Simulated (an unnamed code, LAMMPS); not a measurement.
# A ladder of settings on amorphous carbon (174 atoms), part 4 of 4

Aim: see how far forces, energy and pressure of amorphous carbon (174 atoms) move when the settings change, and what each change costs. A setting counts as converged where the r.m.s. difference of forces stays under 1 % of the r.m.s. force.

unnamed code; Kohn-Sham DFT, PBE, PAW (set soft_2), plane waves.

The cell: 174 C. The quench rate of 120 K/ps is orders of magnitude faster than experiment. The network of bonds at the start is that of the classical potential that made the cell. The Brillouin zone is sampled at Γ only, in a cell whose shortest periodic width is 12 Å.

So far. Step 11 (Spin polarised): Forces differ from the reference by 89 meV/Å r.m.s., 6.2 % of their size; the energy by -1.9 meV/atom and the pressure by +0.20 GPa. It took 3.1 min and 38 cycles; the reference's time can't be set against it, since the two runs asked for unlike analyses. With spin the free energy lies 1.9 meV/atom lower, so the unpolarised reference isn't the lowest state found.

## 14. What the reference run shows (continued)

Electrostatic potential energy in the ac plane at fractional y = 0.273, with atoms of C within 0.2 Å of it. With pseudopotentials it is smooth inside the atoms' cores, unlike the true potential.

Ten even steps from '0' (-54 eV) to '9' (11 eV), each cell a mean:
```
99888999972158998611589999999999
99876799986579999877767999999999
99720178872037899998635899999999
99830265562036568998767899999999
99987751267776357887447899888999
99999975689998775574004778623799
99999877899999987676337767512799
98778744799999876899999988878899
76678876657877622699999999999998
55789986103766755799999999999998
88999997214888998888899999999999
99999985578999999875479999999999
99988840059999999984258999998789
88887763379999999998765589984027
42478898899999999999840068884026
20279999999888999999974479998777
65689999998766899999998899999998
52479999999878999999999999999998
20069999999999999999999999999988
64589999999999999999889998999888
99999999999999999998535753678899
99999999999999999997102631466899
99999999987789888876546876788999
99999999961048878510589999999999
```
Columns run along a (11.5 Å; values clipped at the 3rd and 97th percentile), rows up along c (11.5 Å). Atoms in or near the plane, at fractional coordinates: C at (0.04, 0.35), C at (0.24, 0.46), C at (0.28, 0.58), C at (0.92, 0.41), C at (0.35, 0.87), C at (0.66, 0.10), C at (0.65, 0.76), C at (0.13, 0.87), C at (0.34, 0.99), C at (0.59, 0.99), C at (0.05, 0.22).

Intrinsic-atomic-orbital charges run from -0.09 to +0.06 e. Within 0.4 eV of the Fermi level the largest share is C p (94 % of the projected weight).

## 15. Local order

These statistics describe the geometry on which the runs were made.

Density 2.27 g/cm³, 8.775 Å³ an atom.

Pair distribution function in bins of 0.1 Å:

| r (Å) | total |
| --- | --- |
| 1.35 | 0.00 |
| 1.45 | 4.70 |
| 1.55 | 3.94 |
| 1.65 | 0.66 |
| 1.75 | 0.05 |
| 1.85 | 0.02 |
| 1.95 | 0.00 |
| 2.05 | 0.00 |
| 2.15 | 0.05 |
| 2.25 | 0.06 |
| 2.35 | 0.30 |
| 2.45 | 1.41 |
| 2.55 | 2.53 |
| 2.65 | 1.84 |
| 2.75 | 1.24 |
| 2.85 | 0.82 |
| 2.95 | 0.66 |
| 3.05 | 0.81 |
| 3.15 | 0.82 |
| 3.25 | 0.97 |
| 3.35 | 0.93 |
| 3.45 | 1.11 |
| 3.55 | 1.17 |
| 3.65 | 1.21 |
| 3.75 | 1.27 |
| 3.85 | 1.17 |
| 3.95 | 1.15 |
| 4.05 | 0.93 |
| 4.15 | 0.84 |
| 4.25 | 0.81 |
| 4.35 | 1.04 |
| 4.45 | 0.88 |
| 4.55 | 0.90 |
| 4.65 | 0.93 |
| 4.75 | 1.01 |
| 4.85 | 1.12 |
| 4.95 | 1.10 |
| 5.05 | 1.04 |
| 5.15 | 1.03 |
| 5.25 | 0.92 |
| 5.35 | 0.90 |
| 5.45 | 0.95 |
| 5.55 | 1.04 |
| 5.65 | 1.04 |

Bonds by pair of elements; cutoffs follow the first minimum of g(r), held within bounds set by covalent radii, and pairs that aren't listed don't count as bonded:

| pair A-B | cutoff (Å) | bonds | mean length (Å) | spread (Å) | shortest (Å) | B about A | A about B |
| --- | --- | --- | --- | --- | --- | --- | --- |
| C-C | 1.85 | 267 | 1.52 | 0.062 | 1.4 | 3.07 | 3.07 |

How many atoms have how many bonded neighbours:

| element | mean | 2 | 3 | 4 |
| --- | --- | --- | --- | --- |
| C | 3.07 | 3 | 156 | 15 |

Bond angles, per cent of each kind in bins of 5°:

| angle (°) | C-C-C |
| --- | --- |
| 85–90 | 0.2 |
| 90–95 | 0.9 |
| 95–100 | 1.4 |
| 100–105 | 4.3 |
| 105–110 | 4.8 |
| 110–115 | 17.1 |
| 115–120 | 31.7 |
| 120–125 | 30.7 |
| 125–130 | 7.8 |
| 130–135 | 1.1 |

Bond angles (no mean is given where the spread exceeds 20°):

| angle | count | mean (°) | spread (°) |
| --- | --- | --- | --- |
| C-C-C | 561 | 117 | 6.8 |

Bond length by coordination (bonds to H left out):

| element | coordination | atoms | mean bond length (Å) |
| --- | --- | --- | --- |
| C | 2 | 3 | 1.50 |
| C | 3 | 156 | 1.51 |
| C | 4 | 15 | 1.57 |

Rings of the network by King's shortest-path rule, up to 12 atoms, one path for each pair of neighbours; H, halogens, alkali and alkaline-earth atoms are left out, and the last column divides by all other atoms, bonded or not:

| ring size (atoms) | rings | per network atom |
| --- | --- | --- |
| 5 | 1 | 0.006 |
| 6 | 15 | 0.086 |
| 7 | 16 | 0.092 |
| 8 | 34 | 0.195 |
| 9 | 28 | 0.161 |
| 10 | 24 | 0.138 |
| 11 | 16 | 0.092 |
| 12 | 5 | 0.029 |

By these cutoffs 90 % of C atoms have 3 bonded neighbours. The C-C-C angle averages 117° with a spread of 7°. Read as hybridisation, 9 % of the carbon is sp3 and 90 % sp2. Bonds at C atoms with 2 neighbours average 1.50 Å, against 1.57 Å at those with 4. Rings of 8 atoms are the most common (24 % of those counted); sizes run from 5 to 12, where the search stops.

Local excerpt of 13 atoms (numbers count through the whole input) about C112, which has 4 bonded neighbours where the commonest count for C is 3; x, y, z are measured from there.

| atom | x | y | z | distance (Å) | bonds | intrinsic-atomic-orbital charge (e) | Fx | Fy | Fz (eV/Å) |
| --- | --- | --- | --- | --- | --- | --- | --- | --- | --- |
| C112 | 0.00 | 0.00 | 0.00 | 0.00 | 4 | 0.02 | 0.72 | 0.83 | 1.13 |
| C172 | -1.26 | -0.86 | -0.25 | 1.54 | 3 | -0.02 | -2.63 | -1.46 | -0.10 |
| C5 | -0.52 | 1.21 | 0.84 | 1.56 | 3 | 0.04 | -2.12 | 2.40 | -0.99 |
| C97 | 0.95 | -0.99 | 0.74 | 1.56 | 3 | 0.00 | -1.01 | -1.28 | 0.66 |
| C100 | 0.82 | 0.67 | -1.18 | 1.58 | 3 | 0.00 | 0.64 | 1.89 | 0.00 |
| C29 | -1.87 | -0.84 | -1.61 | 2.60 | 3 | 0.00 | 1.97 | -1.04 | 3.75 |
| C96 | 0.37 | -2.13 | 1.50 | 2.63 | 3 | 0.02 | 1.49 | 0.86 | -2.39 |
| C32 | -0.05 | 1.43 | 2.21 | 2.63 | 3 | -0.01 | -0.88 | -0.89 | 2.09 |
| C54 | 1.39 | 2.01 | -0.98 | 2.63 | 2 | -0.08 | -2.77 | -1.41 | -3.25 |
| C104 | 2.31 | -1.26 | 0.23 | 2.64 | 3 | 0.00 | 0.56 | -2.61 | 0.16 |
| C137 | -1.91 | -1.57 | 0.99 | 2.67 | 3 | -0.02 | 3.29 | 0.30 | -0.80 |
| C147 | -1.74 | 2.04 | 0.43 | 2.71 | 3 | -0.03 | 1.27 | -3.95 | 0.13 |
| C107 | 1.19 | -0.02 | -2.48 | 2.75 | 3 | -0.02 | 1.97 | 0.51 | -0.62 |

The column of bonds counts only the pairs C-C within 1.85 Å; other neighbours, such as metal atoms beside each other in a compound, aren't counted, and periodic images can show an atom twice.

## 16. Outcome

* free energy per atom: -249.8612 eV/atom
* pressure: -21.11 GPa
* r.m.s. force component: 1.42 eV/Å
* wall time of the 10 DFT runs: 14 min

What this shows: Tightening the reference moves its forces by 0.050 % with a cutoff of 600 eV, within the tolerance. No finished run tests a denser k-mesh on its own, so convergence there is open, and in a cell without a clear gap sampling can be the largest error. Of the other numerical variants, support functions low (0.071 %) and cutoff 350 eV (0.68 %) stay within 1 % of the reference; basis.ecutwfc = "14.7 Ry" (24 %) lies over 1 %. Among the changes of functional, dispersion, potentials or spin set against this reference, spin polarised moves the forces most, by 89 meV/Å r.m.s. (6.2 %). At 174 atoms the run with support functions low takes roughly 3.2 times the time of plane waves (whose run also made extra analyses, so the like-for-like ratio is larger), in 16 SCF cycles against 14. Differences between support functions and plane waves include what basis error the plane-wave run still has.

In the run with spin polarised: the cell holds a total moment of 5.90 μB. In the reference run: 6 levels are partly filled, by over 2 % (at Γ alone): no clear gap opens at this level. Levels of broken or missing bonds inside a gap of the host would look the same. By these cutoffs 90 % of C atoms have 3 bonded neighbours. Read as hybridisation, 9 % of the carbon is sp3 and 90 % sp2.

What to keep in mind: The force components of 1.4 eV/Å r.m.s. hold both thermal displacement and the mismatch between the potential that made the cell and DFT. The stress is far from hydrostatic: its diagonal is -23.1, -18.7, -21.5 GPa, compression counted positive. The pressure of -21 GPa is that of one thermal frame, in which the classical model's bond lengths enter as well as the volume, without the kinetic term.

Wall times in the study that this comes from, which may hold more runs than are used here (C, 174 atoms), on shared hosts:

| program | run | level | k-mesh | cutoff | hardware | wall time |
| --- | --- | --- | --- | --- | --- | --- |
| unnamed code | SCF and DOS | PBE | 1×1×1 | 420 eV | 4 threads of Arm Neoverse V1 | 52 s |
| unnamed code | SCF and DOS | LDA | 1×1×1 | 420 eV | 4 threads of Arm Neoverse V1 | 47 s |
| unnamed code | SCF and DOS | PBE+D3(BJ) | 1×1×1 | 420 eV | 4 threads of Arm Neoverse V1 | 48 s |
| unnamed code | SCF and DOS | PBE, low-accuracy support functions | 1×1×1 | 420 eV | 4 threads of Arm Neoverse V1 | 2.8 min |
| unnamed code | SCF and DOS | RPBE | 1×1×1 | 420 eV | 4 threads of Arm Neoverse V1 | 48 s |
| unnamed code | SCF and DOS | PBE | 1×1×1 | 820 eV | 4 threads of Arm Neoverse V1 | 2 min |
| unnamed code | SCF and DOS | PBE | 1×1×1 | 600 eV | 4 threads of Arm Neoverse V1 | 81 s |
| unnamed code | SCF and DOS | PBE | 1×1×1 | 350 eV | 4 threads of Arm Neoverse V1 | 42 s |
| unnamed code | SCF and DOS | PBE, spin-polarised | 1×1×1 | 420 eV | 4 threads of Arm Neoverse V1 | 3.1 min |
| unnamed code | SCF and DOS (altered settings) | PBE | 1×1×1 | 200 eV | 4 threads of Arm Neoverse V1 | 25 s |

[Logs are printed without paths, hosts, clocks, repeated set-up lines and the standing remarks that a program may print on its own settings, such as how far it seeks lower states.]

[Hosts, paths, dates, database ids (printed as entryN), source tags and the programs' standing remarks are cut or masked in the printed files.]
